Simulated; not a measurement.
# Cr2C(OH)2 MXene monolayer in a perpendicular field, part 2 of 2

Aim: how the Cr2C(OH)2 MXene monolayer screens a field along its normal, and what the field does to its bands. A positive field points along +c.

Plane-wave DFT, PBEsol+U-D3(BJ), built-in PAW (set soft_1); PAW set soft_1.

So far. Step 7 (Single point, field -0.3 V/Å): The dipole is -0.166 e·Å.

In doubt: warnings of the run leave room for a lower electronic state, so energies may not be the lowest and differences between runs may mislead.

### Step 8. Response, atoms held (continued)

The induced electron density oscillates, so the rows of the table below give means over windows of 0.5 Å about each position, cut where the curve ends. Its maxima inside the range that stand out by 2 % of the span (Å: e/Å³ per V/Å): 7.77: 0.00274, 9.67: 2.1e-4, 10.49: 4.7e-4, 11.04: -2.8e-4, 13.08: 8.9e-4, 13.62: 4.2e-4, 14.44: 0.00125, 15.40: 9.8e-4. Its minima: 9.13: -9.8e-4, 10.08: -0.00125, 10.90: -4.2e-4, 11.44: -8.9e-4, 13.49: 2.8e-4, 14.03: -4.7e-4, 14.85: -2.1e-4, 16.76: -0.00274.

Electrons, planar mean, per unit field. The induced electron density by z; means over each step:

z (Å), induced electron density (e/Å³ per V/Å) and a bar from the least value:
```
      4.5    0.00030 #################
      5.0    0.00048 ##################
      5.5    0.00074 ###################
      6.0    0.00112 #####################
      6.5    0.00164 ########################
      7.0    0.00219 ############################
      7.5    0.00263 ##############################
      8.0    0.00261 ##############################
      8.5    0.00146 #######################
      9.0   -0.00056 ############
      9.5   -0.00029 #############
     10.0   -0.00080 ##########
     10.5    0.00015 ################
     11.0   -0.00034 #############
     11.5   -0.00074 ###########
     12.0   -0.00027 #############
     12.5    0.00025 ################
     13.0    0.00074 ###################
     13.5    0.00035 #################
     14.0   -0.00014 ##############
     14.5    0.00080 ####################
     15.0    0.00026 ################
     15.5    0.00061 ##################
     16.0   -0.00136 #######
     16.5   -0.00259 
     17.0   -0.00264 
     17.5   -0.00222 ##
     18.0   -0.00167 ######
     18.5   -0.00114 #########
     19.0   -0.00075 ###########
     19.5   -0.00049 ############
     20.0   -0.00031 #############
```

By hand: between -0.1 and 0.1 V/Å the dipole changes by 0.1081 e·Å, a slope of 0.5403 e·Å²/V. A perfect conductor of thickness t has p = ε₀AEt, so t = 180.95 × 0.5403 / 8.080 = 12.10 Å (e/ε₀ = 180.95 V·Å, A in Å²).

The induced dipole is that of a conductor 12.10 Å thick.

### Step 9. The same run with other settings

This step: plane-wave DFT, PBEsol+U-D3(BJ), built-in PAW.

An input spoilt on purpose, to show how the run answers: it repeats the earlier run at 0.1 V/Å with scf.occupations from method: fermi_dirac, width: 0.02585 to method: fixed, and scf.max_iter set to 75.

The input, input.yaml:

```yaml
crystal:
  lattice:
    - [3.0544327921, 0.0, 0.0]
    - [-1.527216396, 2.6452163921, 0.0]
    - [0.0, 0.0, 24.524149006]
  atoms:
    - { symbol: H, position: [0.3333333333, 0.6666666667, 0.3669852111] }
    - { symbol: O, position: [0.3333333333, 0.6666666667, 0.4065632221], spin: -0.01 }
    - { symbol: Cr, position: [0.6666666667, 0.3333333333, 0.4527475961], spin: 2.62 }
    - { symbol: C, position: [0.0, 0.0, 0.5], spin: -0.3 }
    - { symbol: Cr, position: [0.3333333333, 0.6666666667, 0.5472524039], spin: 2.62 }
    - { symbol: O, position: [0.6666666667, 0.3333333333, 0.5934367779], spin: -0.01 }
    - { symbol: H, position: [0.6666666667, 0.3333333333, 0.6330147889] }
magnetization:
  spin_polarized: true
kpoints:
  mp_grid: { grid: [18, 18, 1] }
  band_path:
    path: [[0, 0, 0], [0.5, 0, 0], [0.33333333, 0.33333333, 0], [0, 0, 0]]
    npoints: 16
hamiltonian:
  xc: pbesol
  dispersion: d3bj
  hubbard: { sites: [{ species: Cr, l: d, u_eff: 3.0 }] }
  pseudopotentials: { kind: paw, paw: { folder: soft_1 }, xc_functional: pbe }
scf:
  occupations: { method: fixed }
  convergence: { dr2_threshold: 1.0e-10 }
  max_iter: 75
efield:
  axis: 3
  dipole_correction: true
  ramp_position: 0.9189
  ramp_width: 0.1623
  amplitude: 0.1
output:
  write_potential: true
  write_density: true
  volumetric_format: npy
```

Started as:

```bash
> dft run input.yaml --threads 4 --pin off --max-ram 6144MiB --backend cpu --events-out ev --progress --plain --runs-dir out
```

The job ended after 0.13 s (4 threads of Arm Neoverse V1, shared host; peak memory 0.072 GiB).

The program refused the input before any cycle.

The program's message: “Error: inconsistent input (scf.occupations.method, magnetization): a σ = 0 step fill (method: fixed, or a smearing width below the step floor) with no hard lock on the total moment puts the same N_el/ …”

The fault put into the input: fixed occupations, which need whole filled bands.

### Step 10. The same run with other settings

This step: plane-wave DFT, PBEsol+U-D3(BJ), built-in PAW (set soft_1).

An input spoilt on purpose, to show how the run answers: it repeats the earlier run at 0.1 V/Å with efield.ramp_position from 0.9189 to 0.475, and scf.max_iter set to 60.

Changes to input.yaml since step 9:

```diff
@@ -26,5 +26,5 @@
 scf:
-  occupations: { method: fixed }
+  occupations: { method: fermi_dirac, width: 0.02585 }
   convergence: { dr2_threshold: 1.0e-10 }
-  max_iter: 75
+  max_iter: 60
 efield:
@@ -32,3 +32,3 @@
   dipole_correction: true
-  ramp_position: 0.9189
+  ramp_position: 0.475
   ramp_width: 0.1623
```

Wall time 0.71 s (4 threads); peak memory 0.48 GiB.

The program refused the input before any cycle.

The program's message: “Error: efield: ion 3 (C) at fractional coordinate 0.5000 along the field axis lies inside the sawtooth ramp with 2 of the planes that the density is read on at each end, [0.4639, 0.6484] — the ramp mu …”

The fault put into the input: the ramp among the atoms.

### Step 11. Outcome

```json
{"gap without field": "none", "work function, upper face": "1.55 eV", "equivalent conductor thickness, atoms held": "12.1 Å"}
```

What this shows: The induced dipole equals that of a perfect conductor 12.10 Å thick, while the outer atoms lie 6.52 Å apart. There is no gap over 0.03 eV, with or without the field. The program found another magnetic order that lies lower in at least one run, so the order shown is not the ground state. The program flags that a lower electronic or magnetic state may exist in some of these runs, so differences between them are in doubt. The MXene's terminations sit over the metal atoms of its far layer; the site over carbon or nitrogen, which some compounds prefer, was not run.

[Logs are printed without paths, hosts, clocks, repeated set-up lines and the standing remarks that a program may print on its own settings, such as how far it seeks lower states.]

[Hosts, paths, dates, database ids (printed as entryN), source tags and the programs' standing remarks are cut or masked in the printed files.]

[Maps of the electrostatic potential energy from the program leave out the sawtooth potential of an applied field or a dipole correction, so their vacuum need not be flat; planar profiles and work functions include it.]
